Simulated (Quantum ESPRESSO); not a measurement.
# 1T-CrTe2, 1 layer: cutoff convergence, part 2 of 4

Aim: how far one choice must go before the vacuum level and the energy of 1T-CrTe2, 1 layer stand still, and what it costs.

Quantum ESPRESSO 7.5; plane-wave DFT, PBE, SSSP efficiency pseudopotentials.

So far. Step 2 (Self-consistent run: ecutwfc 68 Ry, ecutrho 544 Ry): Inside the slab this potential holds the local part of the pseudopotentials, which can be repulsive at the nuclei; only its value in the vacuum has a meaning of its own.

### 3. Ground state: ecutwfc 56 Ry, ecutrho 448 Ry

c1.in reads:

```
&control
  prefix = 'c1'
  outdir = './out'
  pseudo_dir = './pseudo'
  calculation = 'scf'
  tprnfor = .true.
/
&system
  ibrav = 0
  nat = 3
  ntyp = 2
  ecutwfc = 56
  ecutrho = 448
  occupations = 'smearing'
  smearing = 'fd'
  degauss = 0.004
  assume_isolated = 'esm'
  esm_bc = 'bc1'
  nspin = 2
  starting_magnetization(2) = 0.5
/
&electrons
  conv_thr = 1e-07
  mixing_beta = 0.4
  electron_maxstep = 120
  mixing_mode = 'local-TF'
/
ATOMIC_SPECIES
  Te  127.6000  Te_pbe_v1.uspp.F.UPF
  Cr  51.9961  cr_pbe_v1.5.uspp.F.UPF
CELL_PARAMETERS angstrom
  3.69000000000000 0.00000000000000 0.00000000000000
  -1.84500000000000 3.19563373996458 0.00000000000000
  0.00000000000000 0.00000000000000 20.15537699807804
ATOMIC_POSITIONS crystal
  Te  0.666666666667 0.333333333333 -0.078276308064
  Cr  0.000000000000 0.000000000000 0.000000000000
  Te  0.333333333333 0.666666666667 0.078276308064
K_POINTS automatic
  6 6 1 0 0 0
```

The run is started by

```sh
$ OMP_NUM_THREADS=1 mpirun -n 4 pw.x -nk 2 -in c1.in > c1.out
```

The program printed:

```text
[banner, memory and clock lines left out]
Program PWSCF v.7.5 starts
[...]
Message from routine setup:
[...]
number of electrons       =        26.00
     number of Kohn-Sham states=           17
     kinetic-energy cutoff     =      56.0000  Ry
     charge density cutoff     =     448.0000  Ry
[...]
number of k points=     7  Fermi-Dirac smearing, width (Ry)=  0.0040
[...]
Dense  grid:   257075 G-vectors     FFT dimensions: (  48,  48, 270)
[...]
negative rho (up, down):  1.013E-03 4.754E-04
     Starting wfcs are   18 randomized atomic wfcs
[...]
negative rho (up, down):  5.405E-04 1.204E-03
[...]
estimated scf accuracy    <       0.35758793 Ry
     total magnetization       =     2.70 Bohr mag/cell
     absolute magnetization    =     4.38 Bohr mag/cell
[...]
negative rho (up, down):  4.451E-04 1.933E-03
[...]
estimated scf accuracy    <       0.31212172 Ry
     total magnetization       =     2.59 Bohr mag/cell
     absolute magnetization    =     4.01 Bohr mag/cell
[...]
negative rho (up, down):  1.735E-04 3.025E-03
[...]
estimated scf accuracy    <       0.20694574 Ry
     total magnetization       =     2.56 Bohr mag/cell
     absolute magnetization    =     3.99 Bohr mag/cell
[...]
negative rho (up, down):  5.242E-05 3.802E-03
[...]
estimated scf accuracy    <       0.08457098 Ry
     total magnetization       =     2.45 Bohr mag/cell
     absolute magnetization    =     3.81 Bohr mag/cell
[...]
negative rho (up, down):  3.889E-05 3.727E-03
[...]
estimated scf accuracy    <       0.01752446 Ry
     total magnetization       =     2.44 Bohr mag/cell
     absolute magnetization    =     3.55 Bohr mag/cell
[...]
negative rho (up, down):  7.243E-05 3.842E-03
[...]
estimated scf accuracy    <       0.00853845 Ry
     total magnetization       =     2.43 Bohr mag/cell
     absolute magnetization    =     3.48 Bohr mag/cell
[...]
negative rho (up, down):  7.989E-05 3.846E-03
[...]
estimated scf accuracy    <       0.01590159 Ry
     total magnetization       =     2.44 Bohr mag/cell
     absolute magnetization    =     3.50 Bohr mag/cell
[...]
negative rho (up, down):  2.536E-05 3.362E-03
[...]
estimated scf accuracy    <       0.01630633 Ry
     total magnetization       =     2.44 Bohr mag/cell
     absolute magnetization    =     3.51 Bohr mag/cell
[...]
negative rho (up, down):  9.835E-06 3.007E-03
[...]
estimated scf accuracy    <       0.13968921 Ry
     total magnetization       =     2.41 Bohr mag/cell
     absolute magnetization    =     3.25 Bohr mag/cell
[...]
negative rho (up, down):  2.102E-06 3.044E-03
[...]
estimated scf accuracy    <       0.14942130 Ry
     total magnetization       =     2.40 Bohr mag/cell
     absolute magnetization    =     3.13 Bohr mag/cell
[...]
negative rho (up, down):  9.469E-06 2.956E-03
[...]
estimated scf accuracy    <       0.08800874 Ry
     total magnetization       =     2.42 Bohr mag/cell
     absolute magnetization    =     3.19 Bohr mag/cell
[...]
negative rho (up, down):  6.091E-06 3.721E-03
[...]
estimated scf accuracy    <       0.12482958 Ry
     total magnetization       =     2.42 Bohr mag/cell
     absolute magnetization    =     3.16 Bohr mag/cell
[...]
negative rho (up, down):  2.601E-06 3.647E-03
[...]
estimated scf accuracy    <       0.03095832 Ry
     total magnetization       =     2.44 Bohr mag/cell
     absolute magnetization    =     3.43 Bohr mag/cell
[...]
negative rho (up, down):  1.932E-05 3.498E-03
[...]
estimated scf accuracy    <       0.00416399 Ry
     total magnetization       =     2.44 Bohr mag/cell
     absolute magnetization    =     3.38 Bohr mag/cell
[...]
negative rho (up, down):  3.999E-04 3.342E-03
[...]
estimated scf accuracy    <       0.00604290 Ry
     total magnetization       =     2.43 Bohr mag/cell
     absolute magnetization    =     3.31 Bohr mag/cell
[...]
negative rho (up, down):  7.933E-04 3.819E-03
[...]
estimated scf accuracy    <       0.02137407 Ry
     total magnetization       =     2.43 Bohr mag/cell
     absolute magnetization    =     3.27 Bohr mag/cell
[...]
negative rho (up, down):  9.617E-04 4.000E-03
[...]
estimated scf accuracy    <       0.00910943 Ry
     total magnetization       =     2.43 Bohr mag/cell
     absolute magnetization    =     3.30 Bohr mag/cell
[...]
negative rho (up, down):  9.400E-04 3.852E-03
[...]
estimated scf accuracy    <       0.00325659 Ry
     total magnetization       =     2.44 Bohr mag/cell
     absolute magnetization    =     3.32 Bohr mag/cell
[...]
negative rho (up, down):  1.050E-03 3.874E-03
[...]
estimated scf accuracy    <       0.00006368 Ry
     total magnetization       =     2.44 Bohr mag/cell
     absolute magnetization    =     3.33 Bohr mag/cell
[...]
negative rho (up, down):  1.015E-03 3.826E-03
[...]
estimated scf accuracy    <       0.00010187 Ry
     total magnetization       =     2.44 Bohr mag/cell
     absolute magnetization    =     3.33 Bohr mag/cell
[...]
negative rho (up, down):  1.073E-03 3.892E-03
[...]
estimated scf accuracy    <       0.00000306 Ry
     total magnetization       =     2.44 Bohr mag/cell
     absolute magnetization    =     3.32 Bohr mag/cell
[...]
negative rho (up, down):  1.074E-03 3.897E-03
[...]
estimated scf accuracy    <       0.00000588 Ry
     total magnetization       =     2.44 Bohr mag/cell
     absolute magnetization    =     3.32 Bohr mag/cell
[...]
negative rho (up, down):  1.075E-03 3.895E-03
[...]
estimated scf accuracy    <       0.00000367 Ry
     total magnetization       =     2.44 Bohr mag/cell
     absolute magnetization    =     3.33 Bohr mag/cell
[...]
negative rho (up, down):  1.086E-03 3.903E-03
[...]
estimated scf accuracy    <       0.00000110 Ry
     total magnetization       =     2.44 Bohr mag/cell
     absolute magnetization    =     3.32 Bohr mag/cell
[...]
negative rho (up, down):  1.086E-03 3.904E-03
[...]
estimated scf accuracy    <       0.00000160 Ry
     total magnetization       =     2.44 Bohr mag/cell
     absolute magnetization    =     3.32 Bohr mag/cell
[...]
negative rho (up, down):  1.084E-03 3.903E-03
[...]
estimated scf accuracy    <       0.00000026 Ry
     total magnetization       =     2.44 Bohr mag/cell
     absolute magnetization    =     3.33 Bohr mag/cell
[...]
negative rho (up, down):  1.083E-03 3.901E-03
[...]
estimated scf accuracy    <       0.00000047 Ry
     total magnetization       =     2.44 Bohr mag/cell
     absolute magnetization    =     3.33 Bohr mag/cell
[...]
negative rho (up, down):  1.082E-03 3.900E-03
[...]
estimated scf accuracy    <       0.00000041 Ry
     total magnetization       =     2.44 Bohr mag/cell
     absolute magnetization    =     3.33 Bohr mag/cell
[...]
negative rho (up, down):  1.082E-03 3.900E-03
[...]
estimated scf accuracy    <       0.00000014 Ry
     total magnetization       =     2.44 Bohr mag/cell
     absolute magnetization    =     3.33 Bohr mag/cell
[...]
negative rho (up, down):  1.081E-03 3.899E-03
[...]
the Fermi energy is    -5.1451 ev
!    total energy              =    -228.52195923 Ry
     estimated scf accuracy    <          2.8E-09 Ry
     smearing contrib. (-TS)   =      -0.00098581 Ry
     internal energy E=F+TS    =    -228.52097342 Ry
[...]
one-electron contribution =     415.57354258 Ry
     hartree contribution      =    -211.16963226 Ry
     xc contribution           =     -51.50497511 Ry
     ewald contribution        =    -381.41990863 Ry
     total magnetization       =     2.44 Bohr mag/cell
     absolute magnetization    =     3.32 Bohr mag/cell
     convergence has been achieved in  30 iterations
     negative rho (up, down):  1.081E-03 3.899E-03
[...]
Total force =     0.045845     Total SCF correction =     0.000103
[...]
```

Wall time 97 s (4 MPI ranks of Arm Neoverse V1, shared host); peak memory 1.3 GiB.

This step gave:

```
free energy                                                    : -3109.1996 eV
energy at zero smearing                                        : -3109.1929 eV
Fermi energy                                                   : -5.145 eV
site moments                                                   : -0.1299, 2.635, -0.1299 μB
vacuum line at the lower end of the cell, over the Fermi level : 5.145 eV
vacuum line at the upper end of the cell, over the Fermi level : 5.145 eV
```

The program's own clock; routines nest. Time by routine:

| routine | wall time (s) | calls |
| --- | --- | --- |
| PWSCF | 95.97 | 1 |
| electrons | 93.35 | 1 |
| c_bands | 42.15 | 30 |
| cegterg | 39.03 | 210 |
| h_psi | 32.7 | 1169 |
| fftw | 32.05 | 26786 |
| vloc_psi | 29.84 | 1169 |
| sum_band | 22.45 | 30 |
| newd | 10.62 | 31 |
| mix_rho | 9.92 | 30 |
| v_of_rho | 8.32 | 31 |
| ffts | 6 | 3687 |
| fft | 3.82 | 788 |
| calbec | 1.85 | 1407 |

Counted from each run's own zero (the Fermi level), the vacuum level differs from the first run's by +5 meV.

### 4. SCF with pw.x: ecutwfc 45 Ry, ecutrho 360 Ry

c2.in is the input of step 3 with these lines changed:

```diff
@@ -1,3 +1,3 @@
 &control
-  prefix = 'c1'
+  prefix = 'c2'
   outdir = './out'
@@ -11,4 +11,4 @@
   ntyp = 2
-  ecutwfc = 56
-  ecutrho = 448
+  ecutwfc = 45
+  ecutrho = 360
   occupations = 'smearing'
```

The run is started by

```sh
$ OMP_NUM_THREADS=1 mpirun -n 4 pw.x -nk 2 -in c2.in > c2.out
```

The program printed:

```text
[banner, memory and clock lines left out]
Program PWSCF v.7.5 starts
[...]
Message from routine setup:
[...]
number of electrons       =        26.00
     number of Kohn-Sham states=           17
     kinetic-energy cutoff     =      45.0000  Ry
     charge density cutoff     =     360.0000  Ry
[...]
number of k points=     7  Fermi-Dirac smearing, width (Ry)=  0.0040
[...]
Dense  grid:   184827 G-vectors     FFT dimensions: (  45,  45, 240)
[...]
negative rho (up, down):  1.214E-03 5.658E-04
     Starting wfcs are   18 randomized atomic wfcs
[...]
negative rho (up, down):  3.991E-04 9.410E-04
[...]
estimated scf accuracy    <       0.35922701 Ry
     total magnetization       =     2.73 Bohr mag/cell
     absolute magnetization    =     4.33 Bohr mag/cell
[...]
negative rho (up, down):  1.461E-04 1.961E-03
[...]
estimated scf accuracy    <       0.29616929 Ry
     total magnetization       =     2.63 Bohr mag/cell
     absolute magnetization    =     4.00 Bohr mag/cell
[...]
negative rho (up, down):  1.020E-06 3.163E-03
[...]
estimated scf accuracy    <       0.17695420 Ry
     total magnetization       =     2.57 Bohr mag/cell
     absolute magnetization    =     3.98 Bohr mag/cell
[...]
negative rho (up, down):  1.548E-07 3.860E-03
[...]
estimated scf accuracy    <       0.07111027 Ry
     total magnetization       =     2.46 Bohr mag/cell
     absolute magnetization    =     3.79 Bohr mag/cell
[...]
negative rho (up, down):  3.407E-08 3.739E-03
[...]
estimated scf accuracy    <       0.01443835 Ry
     total magnetization       =     2.43 Bohr mag/cell
     absolute magnetization    =     3.52 Bohr mag/cell
[...]
negative rho (up, down):  1.016E-08 3.770E-03
[...]
estimated scf accuracy    <       0.00890068 Ry
     total magnetization       =     2.43 Bohr mag/cell
     absolute magnetization    =     3.44 Bohr mag/cell
[...]
negative rho (up, down):  2.942E-08 3.221E-03
[...]
estimated scf accuracy    <       0.00819419 Ry
     total magnetization       =     2.43 Bohr mag/cell
     absolute magnetization    =     3.44 Bohr mag/cell
[...]
negative rho (up, down):  0.000E+00 3.170E-03
[...]
estimated scf accuracy    <       0.00897338 Ry
     total magnetization       =     2.41 Bohr mag/cell
     absolute magnetization    =     3.23 Bohr mag/cell
[...]
negative rho (up, down):  0.000E+00 3.173E-03
[...]
estimated scf accuracy    <       0.00719923 Ry
     total magnetization       =     2.43 Bohr mag/cell
     absolute magnetization    =     3.28 Bohr mag/cell
[...]
negative rho (up, down):  5.312E-07 3.767E-03
[...]
estimated scf accuracy    <       0.00205789 Ry
     total magnetization       =     2.44 Bohr mag/cell
     absolute magnetization    =     3.30 Bohr mag/cell
[...]
negative rho (up, down):  2.633E-04 3.991E-03
[...]
estimated scf accuracy    <       0.00876847 Ry
     total magnetization       =     2.44 Bohr mag/cell
     absolute magnetization    =     3.45 Bohr mag/cell
[...]
negative rho (up, down):  6.649E-04 4.111E-03
[...]
estimated scf accuracy    <       0.00737242 Ry
     total magnetization       =     2.44 Bohr mag/cell
     absolute magnetization    =     3.45 Bohr mag/cell
[...]
negative rho (up, down):  1.797E-04 3.508E-03
[...]
estimated scf accuracy    <       0.00042091 Ry
     total magnetization       =     2.44 Bohr mag/cell
     absolute magnetization    =     3.35 Bohr mag/cell
[...]
negative rho (up, down):  4.224E-04 3.868E-03
[...]
estimated scf accuracy    <       0.00248911 Ry
     total magnetization       =     2.44 Bohr mag/cell
     absolute magnetization    =     3.31 Bohr mag/cell
[...]
negative rho (up, down):  4.359E-04 3.863E-03
[...]
estimated scf accuracy    <       0.00009636 Ry
     total magnetization       =     2.44 Bohr mag/cell
     absolute magnetization    =     3.32 Bohr mag/cell
[...]
negative rho (up, down):  3.147E-04 3.676E-03
[...]
estimated scf accuracy    <       0.00002272 Ry
     total magnetization       =     2.44 Bohr mag/cell
     absolute magnetization    =     3.33 Bohr mag/cell
[...]
negative rho (up, down):  3.101E-04 3.662E-03
[...]
estimated scf accuracy    <       0.00000415 Ry
     total magnetization       =     2.44 Bohr mag/cell
     absolute magnetization    =     3.32 Bohr mag/cell
[...]
negative rho (up, down):  3.094E-04 3.660E-03
[...]
estimated scf accuracy    <       0.00000041 Ry
     total magnetization       =     2.44 Bohr mag/cell
     absolute magnetization    =     3.32 Bohr mag/cell
[...]
negative rho (up, down):  3.055E-04 3.657E-03
[...]
estimated scf accuracy    <       0.00000024 Ry
     total magnetization       =     2.44 Bohr mag/cell
     absolute magnetization    =     3.32 Bohr mag/cell
[...]
negative rho (up, down):  3.066E-04 3.658E-03
[...]
estimated scf accuracy    <       0.00000020 Ry
     total magnetization       =     2.44 Bohr mag/cell
     absolute magnetization    =     3.32 Bohr mag/cell
[...]
negative rho (up, down):  3.030E-04 3.655E-03
[...]
the Fermi energy is    -5.1386 ev
!    total energy              =    -228.52162273 Ry
     estimated scf accuracy    <       0.00000007 Ry
     smearing contrib. (-TS)   =      -0.00099352 Ry
     internal energy E=F+TS    =    -228.52062922 Ry
[...]
one-electron contribution =     415.56105463 Ry
     hartree contribution      =    -211.15705059 Ry
     xc contribution           =     -51.50472462 Ry
     ewald contribution        =    -381.41990863 Ry
     total magnetization       =     2.44 Bohr mag/cell
     absolute magnetization    =     3.32 Bohr mag/cell
     convergence has been achieved in  21 iterations
     negative rho (up, down):  3.030E-04 3.655E-03
[...]
Total force =     0.045537     Total SCF correction =     0.000608
[...]
```

Run time: 47 s. Hardware: 4 MPI ranks; peak memory 0.96 GiB.

This step gave:

```
free energy                                                    : -3109.1951 eV
energy at zero smearing                                        : -3109.1883 eV
Fermi energy                                                   : -5.139 eV
site moments                                                   : -0.1303, 2.636, -0.1303 μB
vacuum line at the lower end of the cell, over the Fermi level : 5.139 eV
vacuum line at the upper end of the cell, over the Fermi level : 5.139 eV
```

The program's own clock; routines nest. Time by routine:

| routine | wall time (s) | calls |
| --- | --- | --- |
| PWSCF | 46.66 | 1 |
| electrons | 44.8 | 1 |
| c_bands | 19.68 | 21 |
| cegterg | 17.97 | 147 |
| h_psi | 14.69 | 832 |
| fftw | 14.08 | 19205 |
| vloc_psi | 13.22 | 832 |
| sum_band | 10.96 | 21 |
| newd | 5.45 | 22 |
| v_of_rho | 4.52 | 22 |
| mix_rho | 4.37 | 21 |
| ffts | 2.51 | 2476 |
| fft | 1.92 | 563 |
| init_run | 1.08 | 1 |

Counted from each run's own zero (the Fermi level), the vacuum level differs from the first run's by -2 meV.

[end of part 2 of 4]

[Logs are printed without paths, hosts, clocks, repeated set-up lines and the standing remarks that a program may print on its own settings, such as how far it seeks lower states.]

[Hosts, paths, dates, database ids (printed as entryN), source tags and the programs' standing remarks are cut or masked in the printed files.]

[Maps of the electrostatic potential energy from the unnamed code leave out the sawtooth potential of an applied field or a dipole correction, so their vacuum need not be flat; planar profiles and work functions include it.]
